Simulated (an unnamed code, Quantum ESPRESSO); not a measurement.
# Evanescent states of MgF2, fluorite type, lattice constant set to 4.905 Å, part 2 of 3

Aim: how fast states decay in the gap of MgF2, fluorite type, lattice constant set to 4.905 Å.

Quantum ESPRESSO 7.5; plane-wave DFT, LDA, PseudoDojo norm-conserving pseudopotentials; cross-check by the unnamed code with PAW datasets.

So far. Step 2 (Self-consistent run): The run needed 7 iterations to bring the estimated error under 1e-09 Ry.

The structure was built from a prototype and need not be the compound's stable phase.

## (3) Complex bands with pwcond.x

Level of this step: complex band structure by pwcond; plane-wave DFT, LDA, PseudoDojo norm-conserving pseudopotentials (Quantum ESPRESSO).

ikind = 0 solves one period of the crystal for all kz, real and complex, at each energy and k across. ewind and epsproj trim the two-dimensional plane-wave basis; nz1 sets the subslabs.

cbs.in

```
&inputcond
  outdir = './out'
  prefixl = 'scf'
  band_file = 'cbs'
  ikind = 0
  ewind = 4.0
  epsproj = 1e-05
  nz1 = 7
  energy0 = 9.9
  denergy = -0.3
/
4
  0.00000000 0.00000000 1.00000000
  0.50000000 0.00000000 1.00000000
  0.50000000 0.50000000 1.00000000
  0.25000000 0.00000000 1.00000000
41
```

Launch:

```console
$ OMP_NUM_THREADS=1 mpirun -n 2 pwcond.x -in cbs.in > cbs.out
```

The log of the run:

```text
[banner, memory and clock lines left out]
Program PWCOND v.7.5 starts

          URL

     ./out/scf.save/

     IMPORTANT: XC functional enforced from input :
     Exchange-correlation= PW
                           (   1   4   0   0   0   0   0)
     Any further DFT definition will be discarded
     Please, verify this is what you really want

     Reading collected, re-writing distributed wavefunctions

===== INPUT FILE containing the left lead =====

     GEOMETRY:

     lattice parameter (alat)  =       6.5542  a.u.
     the volume                =     398.1838 (a.u.)^3
     the cross section         =      42.9582 (a.u.)^2
     l of the unit cell        =       1.4142 (alat)
     number of atoms/cell      =            6
     number of atomic types    =            2

     crystal axes: (cart. coord. in units of alat)
               a(1) = (  1.0000  0.0000  0.0000 )
               a(2) = (  0.0000  1.0000  0.0000 )
               a(3) = (  0.0000  0.0000  1.4142 )

   Cartesian axes

     site n.     atom                  positions (alat units)
          1        Mg     tau(  1)=(  0.0000  0.0000  1.4142  )
          2        F      tau(  2)=(  0.5000  0.0000  0.3536  )
          3        F      tau(  3)=(  0.0000  0.5000  0.3536  )
          4        Mg     tau(  4)=(  0.5000  0.5000  0.7071  )
          5        F      tau(  5)=(  0.5000  0.0000  1.0607  )
          6        F      tau(  6)=(  0.0000  0.5000  1.0607  )

     nr1s                      =           40
     nr2s                      =           40
     nr3s                      =           54
     nr1sx                     =           40
     nr2sx                     =           40
     nr3sx                     =           54
     nr1                       =           40
     nr2                       =           40
     nr3                       =           54
     nr1x                      =           40
     nr2x                      =           40
     nr3x                      =           54

 _______________________________
  Radii of nonlocal spheres:

     type       ibeta     ang. mom.          radius (alat units)
       Mg         1         0                    0.1755
       Mg         2         0                    0.1755
       Mg         3         1                    0.2350
       Mg         4         1                    0.2365
       F          1         0                    0.1968
       F          2         0                    0.1983
       F          3         1                    0.2197
       F          4         1                    0.2228
       F          5         2                    0.2456
----- General information -----

----- Complex band structure calculation -----

     nrx                       =           40
     nry                       =           40
     nz1                       =            7

     energy0               =         9.9E+00
     denergy               =        -3.0E-01
     nenergy               =         41
     ecut2d                =         7.6E+01
     ewind                 =         4.0E+00
     epsproj               =         1.0E-05

     number of k_|| points=    4
                       cryst. coord.
        k(    1) = (   0.0000000   0.0000000), wk =   0.2500000
        k(    2) = (   0.5000000   0.0000000), wk =   0.2500000
        k(    3) = (   0.5000000   0.5000000), wk =   0.2500000
        k(    4) = (   0.2500000   0.0000000), wk =   0.2500000
----- Information about left lead -----

     nocros                   =            8
     noins                    =           60
     norb                     =           76
     norbf                    =           76
     nrz                      =           54

      iorb      type   ibeta   ang. mom.   m       position (alat)
        1        1       1        0        1   taunew(   1)=(  0.0000  0.0000  0.0000)
        2        1       2        0        1   taunew(   2)=(  0.0000  0.0000  0.0000)
        3        1       3        1        1   taunew(   3)=(  0.0000  0.0000  0.0000)
        4        1       3        1        2   taunew(   4)=(  0.0000  0.0000  0.0000)
        5        1       3        1        3   taunew(   5)=(  0.0000  0.0000  0.0000)
        6        1       4        1        1   taunew(   6)=(  0.0000  0.0000  0.0000)
        7        1       4        1        2   taunew(   7)=(  0.0000  0.0000  0.0000)
        8        1       4        1        3   taunew(   8)=(  0.0000  0.0000  0.0000)
        9        2       1        0        1   taunew(   9)=(  0.5000  0.0000  0.3536)
       10        2       2        0        1   taunew(  10)=(  0.5000  0.0000  0.3536)
       11        2       3        1        1   taunew(  11)=(  0.5000  0.0000  0.3536)
       12        2       3        1        2   taunew(  12)=(  0.5000  0.0000  0.3536)
       13        2       3        1        3   taunew(  13)=(  0.5000  0.0000  0.3536)
       14        2       4        1        1   taunew(  14)=(  0.5000  0.0000  0.3536)
       15        2       4        1        2   taunew(  15)=(  0.5000  0.0000  0.3536)
       16        2       4        1        3   taunew(  16)=(  0.5000  0.0000  0.3536)
       17        2       5        2        1   taunew(  17)=(  0.5000  0.0000  0.3536)
       18        2       5        2        2   taunew(  18)=(  0.5000  0.0000  0.3536)
       19        2       5        2        3   taunew(  19)=(  0.5000  0.0000  0.3536)
       20        2       5        2        4   taunew(  20)=(  0.5000  0.0000  0.3536)
       21        2       5        2        5   taunew(  21)=(  0.5000  0.0000  0.3536)
       22        2       1        0        1   taunew(  22)=(  0.0000  0.5000  0.3536)
       23        2       2        0        1   taunew(  23)=(  0.0000  0.5000  0.3536)
       24        2       3        1        1   taunew(  24)=(  0.0000  0.5000  0.3536)
       25        2       3        1        2   taunew(  25)=(  0.0000  0.5000  0.3536)
       26        2       3        1        3   taunew(  26)=(  0.0000  0.5000  0.3536)
       27        2       4        1        1   taunew(  27)=(  0.0000  0.5000  0.3536)
       28        2       4        1        2   taunew(  28)=(  0.0000  0.5000  0.3536)
       29        2       4        1        3   taunew(  29)=(  0.0000  0.5000  0.3536)
       30        2       5        2        1   taunew(  30)=(  0.0000  0.5000  0.3536)
       31        2       5        2        2   taunew(  31)=(  0.0000  0.5000  0.3536)
       32        2       5        2        3   taunew(  32)=(  0.0000  0.5000  0.3536)
       33        2       5        2        4   taunew(  33)=(  0.0000  0.5000  0.3536)
       34        2       5        2        5   taunew(  34)=(  0.0000  0.5000  0.3536)
[...]
71        1       3        1        1   taunew(  71)=(  0.0000  0.0000  1.4142)
       72        1       3        1        2   taunew(  72)=(  0.0000  0.0000  1.4142)
       73        1       3        1        3   taunew(  73)=(  0.0000  0.0000  1.4142)
       74        1       4        1        1   taunew(  74)=(  0.0000  0.0000  1.4142)
       75        1       4        1        2   taunew(  75)=(  0.0000  0.0000  1.4142)
       76        1       4        1        3   taunew(  76)=(  0.0000  0.0000  1.4142)
    k slab    z(k)  z(k+1)     crossing(iorb=1,norb)
    1   0.0000 0.0262 0.0262   1111111100000000000000000000000000000000000000000000000000000000000000000000
    2   0.0262 0.0524 0.0262   1111111100000000000000000000000000000000000000000000000000000000000000000000
    3   0.0524 0.0786 0.0262   1111111100000000000000000000000000000000000000000000000000000000000000000000
    4   0.0786 0.1048 0.0262   1111111100000000000000000000000000000000000000000000000000000000000000000000
    5   0.1048 0.1309 0.0262   1111111100000111111110000011111111000000000000000000000000000000000000000000
    6   0.1309 0.1571 0.0262   1111111111111111111111111111111111000000000000000000000000000000000000000000
    7   0.1571 0.1833 0.0262   1111111111111111111111111111111111000000000000000000000000000000000000000000
    8   0.1833 0.2095 0.0262   0011111111111111111111111111111111000000000000000000000000000000000000000000
    9   0.2095 0.2357 0.0262   0011111111111111111111111111111111000000000000000000000000000000000000000000
   10   0.2357 0.2619 0.0262   0000011111111111111111111111111111000000000000000000000000000000000000000000
   11   0.2619 0.2881 0.0262   0000000011111111111111111111111111000000000000000000000000000000000000000000
   12   0.2881 0.3143 0.0262   0000000011111111111111111111111111000000000000000000000000000000000000000000
   13   0.3143 0.3405 0.0262   0000000011111111111111111111111111000000000000000000000000000000000000000000
   14   0.3405 0.3666 0.0262   0000000011111111111111111111111111000000000000000000000000000000000000000000
   15   0.3666 0.3928 0.0262   0000000011111111111111111111111111000000000000000000000000000000000000000000
   16   0.3928 0.4190 0.0262   0000000011111111111111111111111111000000000000000000000000000000000000000000
   17   0.4190 0.4452 0.0262   0000000011111111111111111111111111000000000000000000000000000000000000000000
   18   0.4452 0.4714 0.0262   0000000011111111111111111111111111000001110000000000000000000000000000000000
   19   0.4714 0.4976 0.0262   0000000011111111111111111111111111001111110000000000000000000000000000000000
   20   0.4976 0.5238 0.0262   0000000011111111111111111111111111001111110000000000000000000000000000000000
   21   0.5238 0.5500 0.0262   0000000011111111111111111111111111111111110000000000000000000000000000000000
   22   0.5500 0.5762 0.0262   0000000011111111111111111111111111111111110000000000000000000000000000000000
   23   0.5762 0.6024 0.0262   0000000000000111111110000011111111111111110000000000000000000000000000000000
   24   0.6024 0.6285 0.0262   0000000000000000000000000000000000111111110000000000000000000000000000000000
   25   0.6285 0.6547 0.0262   0000000000000000000000000000000000111111110000000000000000000000000000000000
   26   0.6547 0.6809 0.0262   0000000000000000000000000000000000111111110000000000000000000000000000000000
   27   0.6809 0.7071 0.0262   0000000000000000000000000000000000111111110000000000000000000000000000000000
   28   0.7071 0.7333 0.0262   0000000000000000000000000000000000111111110000000000000000000000000000000000
   29   0.7333 0.7595 0.0262   0000000000000000000000000000000000111111110000000000000000000000000000000000
   30   0.7595 0.7857 0.0262   0000000000000000000000000000000000111111110000000000000000000000000000000000
   31   0.7857 0.8119 0.0262   0000000000000000000000000000000000111111110000000000000000000000000000000000
   32   0.8119 0.8381 0.0262   0000000000000000000000000000000000111111110000011111111000001111111100000000
   33   0.8381 0.8642 0.0262   0000000000000000000000000000000000111111111111111111111111111111111100000000
   34   0.8642 0.8904 0.0262   0000000000000000000000000000000000111111111111111111111111111111111100000000
   35   0.8904 0.9166 0.0262   0000000000000000000000000000000000001111111111111111111111111111111100000000
   36   0.9166 0.9428 0.0262   0000000000000000000000000000000000001111111111111111111111111111111100000000
   37   0.9428 0.9690 0.0262   0000000000000000000000000000000000000001111111111111111111111111111100000000
   38   0.9690 0.9952 0.0262   0000000000000000000000000000000000000000001111111111111111111111111100000000
   39   0.9952 1.0214 0.0262   0000000000000000000000000000000000000000001111111111111111111111111100000000
   40   1.0214 1.0476 0.0262   0000000000000000000000000000000000000000001111111111111111111111111100000000
   41   1.0476 1.0738 0.0262   0000000000000000000000000000000000000000001111111111111111111111111100000000
   42   1.0738 1.0999 0.0262   0000000000000000000000000000000000000000001111111111111111111111111100000000
   43   1.0999 1.1261 0.0262   0000000000000000000000000000000000000000001111111111111111111111111100000000
   44   1.1261 1.1523 0.0262   0000000000000000000000000000000000000000001111111111111111111111111100000000
   45   1.1523 1.1785 0.0262   0000000000000000000000000000000000000000001111111111111111111111111100000111
   46   1.1785 1.2047 0.0262   0000000000000000000000000000000000000000001111111111111111111111111100111111
   47   1.2047 1.2309 0.0262   0000000000000000000000000000000000000000001111111111111111111111111100111111
   48   1.2309 1.2571 0.0262   0000000000000000000000000000000000000000001111111111111111111111111111111111
   49   1.2571 1.2833 0.0262   0000000000000000000000000000000000000000001111111111111111111111111111111111
   50   1.2833 1.3095 0.0262   0000000000000000000000000000000000000000000000011111111000001111111111111111
   51   1.3095 1.3356 0.0262   0000000000000000000000000000000000000000000000000000000000000000000011111111
   52   1.3356 1.3618 0.0262   0000000000000000000000000000000000000000000000000000000000000000000011111111
   53   1.3618 1.3880 0.0262   0000000000000000000000000000000000000000000000000000000000000000000011111111
   54   1.3880 1.4142 0.0262   0000000000000000000000000000000000000000000000000000000000000000000011111111
 ngper, shell number =          261          38
 ngper, n2d =          261         116
---  E-Ef =    9.9000000  k =    0.0000000   0.0000000
---  ie =          1  ik =          1
 Nchannels of the left tip =            1
 Right moving states:
   k1(2pi/a)   k2(2pi/a)   E-Ef (eV)
  -0.3160376   0.0000000   9.9000000
 Left moving states:
   k1(2pi/a)   k2(2pi/a)   E-Ef (eV)
   0.3160376   0.0000000   9.9000000

---  E-Ef =    9.6000000  k =    0.0000000   0.0000000
---  ie =          2  ik =          1
 Nchannels of the left tip =            1
 Right moving states:
   k1(2pi/a)   k2(2pi/a)   E-Ef (eV)
  -0.3554239  -0.0000000   9.6000000
 Left moving states:
   k1(2pi/a)   k2(2pi/a)   E-Ef (eV)
   0.3554239  -0.0000000   9.6000000
[... further energies and points left out ...]
---  E-Ef =   -1.8000000  k =    0.2500000   0.0000000
---  ie =         40  ik =          4
 Nchannels of the left tip =            2
 Right moving states:
   k1(2pi/a)   k2(2pi/a)   E-Ef (eV)
  -0.3045556  -0.0000000  -1.8000000
   0.4677872  -0.0000000  -1.8000000
 Left moving states:
   k1(2pi/a)   k2(2pi/a)   E-Ef (eV)
   0.3045556   0.0000000  -1.8000000
  -0.4677872  -0.0000000  -1.8000000

---  E-Ef =   -2.1000000  k =    0.2500000   0.0000000
---  ie =         41  ik =          4
 Nchannels of the left tip =            2
 Right moving states:
   k1(2pi/a)   k2(2pi/a)   E-Ef (eV)
  -0.3708188  -0.0000000  -2.1000000
   0.3974176   0.0000000  -2.1000000
 Left moving states:
   k1(2pi/a)   k2(2pi/a)   E-Ef (eV)
   0.3708188   0.0000000  -2.1000000
  -0.3974176  -0.0000000  -2.1000000

Note: The following floating-point exceptions are signalling: IEEE_UNDERFLOW_FLAG IEEE_DENORMAL
Note: The following floating-point exceptions are signalling: IEEE_UNDERFLOW_FLAG IEEE_DENORMAL
```

Read from the output:

* peak of the smallest κ at the zone centre: 0.448 Å⁻¹
* energy of the peak at the zone centre: 3 eV
* peak of the smallest κ at (1/4, 0): 0.526 Å⁻¹

K across = (0, 0) in the cell's reciprocal vectors; values within 0.0025 1/Å of each other count once, columns are sorted by size at each energy, a dash where no further value was kept. Table of Im kz of the slowest decaying states by energy, zero at the highest filled level of the SCF mesh:

| energy (eV) | decay 1 (Å⁻¹) | decay 2 (Å⁻¹) | decay 3 (Å⁻¹) |
| --- | --- | --- | --- |
| -2.10 | 0.647 | 1.28 | 1.75 |
| -1.80 | 0.736 | 1.18 | 1.73 |
| -1.50 | 0.801 | 1.06 | 1.71 |
| -1.20 | 0.846 | 0.9 | 1.69 |
| -0.90 | 0.624 | 0.898 | 1.68 |
| -0.60 | 0.097 | 0.932 | 1.66 |
| -0.30 | 0.203 | 0.321 | 0.959 |
| 0.00 | 0.264 | 0.722 | 0.983 |
| 0.30 | 0.24 | 0.308 | 0.9 |
| 0.60 | 0.335 | 0.343 | 1.01 |
| 0.90 | 0.371 | 0.402 | 1.03 |
| 1.20 | 0.393 | 0.456 | 1.04 |
| 1.50 | 0.411 | 0.5 | 1.05 |
| 1.80 | 0.425 | 0.537 | 1.06 |
| 2.10 | 0.436 | 0.57 | 1.07 |
| 2.40 | 0.443 | 0.598 | 1.07 |
| 2.70 | 0.447 | 0.623 | 1.07 |
| 3.00 | 0.448 | 0.646 | 1.08 |
| 3.30 | 0.446 | 0.666 | 1.08 |
| 3.60 | 0.44 | 0.684 | 1.07 |
| 4.20 | 0.418 | 0.715 | 1.07 |
| 4.50 | 0.401 | 0.728 | 1.07 |
| 4.80 | 0.378 | 0.739 | 1.06 |
| 5.10 | 0.348 | 0.75 | 1.06 |
| 5.40 | 0.31 | 0.759 | 1.05 |
| 5.70 | 0.259 | 0.768 | 1.04 |
| 6.00 | 0.185 | 0.775 | 1.04 |
| 6.30 | 0.781 | 1.03 | 1.11 |
| 6.60 | 0.787 | 1.02 | 1.08 |
| 6.90 | 0.792 | 1.01 | 1.05 |
| 7.20 | 0.795 | 1 | 1.01 |
| 7.50 | 0.799 | 0.977 | 0.988 |
| 8.10 | 0.803 | 0.899 | 0.963 |
| 8.40 | 0.804 | 0.856 | 0.949 |
| 8.70 | 0.804 | 0.81 | 0.934 |
| 9.00 | 0.762 | 0.804 | 0.919 |
| 9.30 | 0.709 | 0.803 | 0.902 |
| 9.60 | 0.652 | 0.802 | 0.884 |
| 9.90 | 0.587 | 0.8 | 0.866 |

K across = (0, 0) in the cell's reciprocal vectors. The Re kz of states that move upwards by energy, zero at the highest filled level of the SCF mesh:

| energy (eV) | channel 1 (Å⁻¹) | channel 2 (Å⁻¹) | channel 3 (Å⁻¹) |
| --- | --- | --- | --- |
| -2.10 | -0.456 | 0.448 | - |
| -1.80 | -0.394 | 0.545 | - |
| -1.50 | -0.328 | 0.635 | - |
| -1.20 | -0.558 | -0.255 | - |
| -0.90 | -0.469 | -0.161 | - |
| -0.60 | -0.373 | 0.433 | 0.433 |
| -0.30 | -0.259 | - | - |
| 0.00 | -0.0418 | - | - |
| 0.30 | - | - | - |
| 0.60 | - | - | - |
| 0.90 | - | - | - |
| 1.20 | - | - | - |
| 1.50 | - | - | - |
| 1.80 | - | - | - |
| 2.10 | - | - | - |
| 2.40 | - | - | - |
| 2.70 | - | - | - |
| 3.00 | - | - | - |
| 3.30 | - | - | - |
| 3.60 | - | - | - |
| 4.20 | - | - | - |
| 4.50 | - | - | - |
| 4.80 | - | - | - |
| 5.10 | - | - | - |
| 5.40 | - | - | - |
| 5.70 | - | - | - |
| 6.00 | - | - | - |
| 6.30 | 0.0539 | - | - |
| 6.60 | 0.210 | - | - |
| 6.90 | 0.299 | - | - |
| 7.20 | 0.373 | - | - |
| 7.50 | 0.439 | - | - |
| 8.10 | 0.559 | - | - |
| 8.40 | 0.616 | - | - |
| 8.70 | -0.611 | - | - |
| 9.00 | -0.558 | - | - |
| 9.30 | -0.506 | - | - |
| 9.60 | -0.455 | - | - |
| 9.90 | -0.405 | - | - |

K across = (1/2, 0) in the cell's reciprocal vectors; values within 0.0025 1/Å of each other count once, columns are sorted by size at each energy, a dash where no further value was kept. Table of Im kz of the slowest decaying states by energy, zero at the highest filled level of the SCF mesh:

| energy (eV) | decay 1 (Å⁻¹) | decay 2 (Å⁻¹) | decay 3 (Å⁻¹) |
| --- | --- | --- | --- |
| -2.10 | 0.034 | 2.15 | - |
| -1.50 | 0.375 | 0.388 | 0.495 |
| -0.90 | 0.709 | 0.712 | 0.74 |
| -0.30 | 0.09 | 0.097 | 0.828 |
| 0.00 | 0.237 | 0.871 | - |
| 0.30 | 0.316 | 0.907 | - |
| 0.90 | 0.419 | 0.963 | - |
| 1.20 | 0.457 | 0.986 | - |
| 1.80 | 0.517 | 1.02 | - |
| 2.40 | 0.561 | 1.05 | - |
| 3.00 | 0.595 | 1.07 | - |
| 3.60 | 0.62 | 1.08 | - |
| 4.20 | 0.639 | 1.09 | - |
| 4.80 | 0.65 | 1.09 | - |
| 5.40 | 0.656 | 1.09 | - |
| 6.00 | 0.655 | 1.09 | - |
| 6.60 | 0.647 | 1.09 | - |
| 6.90 | 0.64 | 1.08 | 1.19 |
| 7.50 | 0.618 | 1.08 | - |
| 8.10 | 0.583 | 1.07 | - |
| 8.70 | 0.528 | 1.06 | - |
| 9.30 | 0.437 | 1.04 | - |
| 9.90 | 0.256 | 0.259 | 1.02 |

K across = (1/2, 1/2) in the cell's reciprocal vectors; values within 0.0025 1/Å of each other count once, columns are sorted by size at each energy, a dash where no further value was kept. Table of Im kz of the slowest decaying states by energy, zero at the highest filled level of the SCF mesh:

| energy (eV) | decay 1 (Å⁻¹) | decay 2 (Å⁻¹) | decay 3 (Å⁻¹) |
| --- | --- | --- | --- |
| -2.10 | 0.655 | 1.33 | 1.33 |
| -1.50 | 0.731 | 1.15 | 1.16 |
| -0.90 | 0.783 | 0.883 | 0.892 |
| -0.30 | 0.097 | 0.82 | 2.21 |
| 0.00 | 0.241 | 0.834 | 2.19 |
| 0.30 | 0.321 | 0.615 | 0.631 |
| 0.90 | 0.425 | 0.863 | 0.955 |
| 1.20 | 0.464 | 0.869 | 1.05 |
| 1.80 | 0.524 | 0.876 | 1.17 |
| 2.40 | 0.569 | 0.878 | 1.26 |
| 3.00 | 0.604 | 0.875 | 1.32 |
| 3.60 | 0.63 | 0.867 | 1.37 |
| 4.20 | 0.649 | 0.856 | 1.40 |
| 4.80 | 0.663 | 0.84 | 1.43 |
| 5.40 | 0.67 | 0.821 | 1.45 |
| 6.00 | 0.673 | 0.797 | 1.46 |
| 6.60 | 0.671 | 0.768 | 1.47 |
| 6.90 | 0.668 | 0.752 | 1.48 |
| 7.50 | 0.657 | 0.715 | 1.48 |
| 8.10 | 0.641 | 0.672 | 1.49 |
| 8.70 | 0.618 | 1.49 | - |
| 9.30 | 0.555 | 0.588 | 1.49 |
| 9.90 | 0.471 | 0.548 | 1.48 |

K across = (1/4, 0) in the cell's reciprocal vectors; values within 0.0025 1/Å of each other count once, columns are sorted by size at each energy, a dash where no further value was kept. Im kz of the slowest decaying states against energy, zero at the highest filled level of the SCF mesh:

| energy (eV) | decay 1 (Å⁻¹) | decay 2 (Å⁻¹) | decay 3 (Å⁻¹) |
| --- | --- | --- | --- |
| -2.10 | 0.514 | 0.53 | 0.764 |
| -1.50 | 0.17 | 0.657 | 0.724 |
| -0.90 | 0.055 | 0.833 | 0.871 |
| -0.30 | 0.199 | 0.709 | 0.715 |
| 0.00 | 0.136 | 0.275 | 0.821 |
| 0.30 | 0.27 | 0.328 | 0.904 |
| 0.90 | 0.403 | 0.411 | 0.991 |
| 1.20 | 0.43 | 0.459 | 1.00 |
| 1.80 | 0.472 | 0.534 | 1.03 |
| 2.40 | 0.501 | 0.591 | 1.04 |
| 3.00 | 0.518 | 0.635 | 1.05 |
| 3.60 | 0.526 | 0.67 | 1.05 |
| 4.20 | 0.524 | 0.697 | 1.05 |
| 4.80 | 0.51 | 0.719 | 1.05 |
| 5.40 | 0.484 | 0.736 | 1.04 |
| 6.00 | 0.441 | 0.749 | 1.03 |
| 6.60 | 0.371 | 0.758 | 1.01 |
| 6.90 | 0.321 | 0.761 | 1.00 |
| 7.50 | 0.135 | 0.763 | 0.984 |
| 8.10 | 0.762 | 0.962 | 1.01 |
| 8.70 | 0.755 | 0.936 | 0.988 |
| 9.30 | 0.74 | 0.908 | 0.928 |
| 9.90 | 0.703 | 0.848 | 0.876 |

(Part 2 of 3 ends here.)

[Logs are printed without paths, hosts, clocks, repeated set-up lines and the standing remarks that a program may print on its own settings, such as how far it seeks lower states.]

[Hosts, paths, dates, database ids (printed as entryN), source tags and the programs' standing remarks are cut or masked in the printed files.]

[Maps of the electrostatic potential energy from the unnamed code leave out the sawtooth potential of an applied field or a dipole correction, so their vacuum need not be flat; planar profiles and work functions include it.]
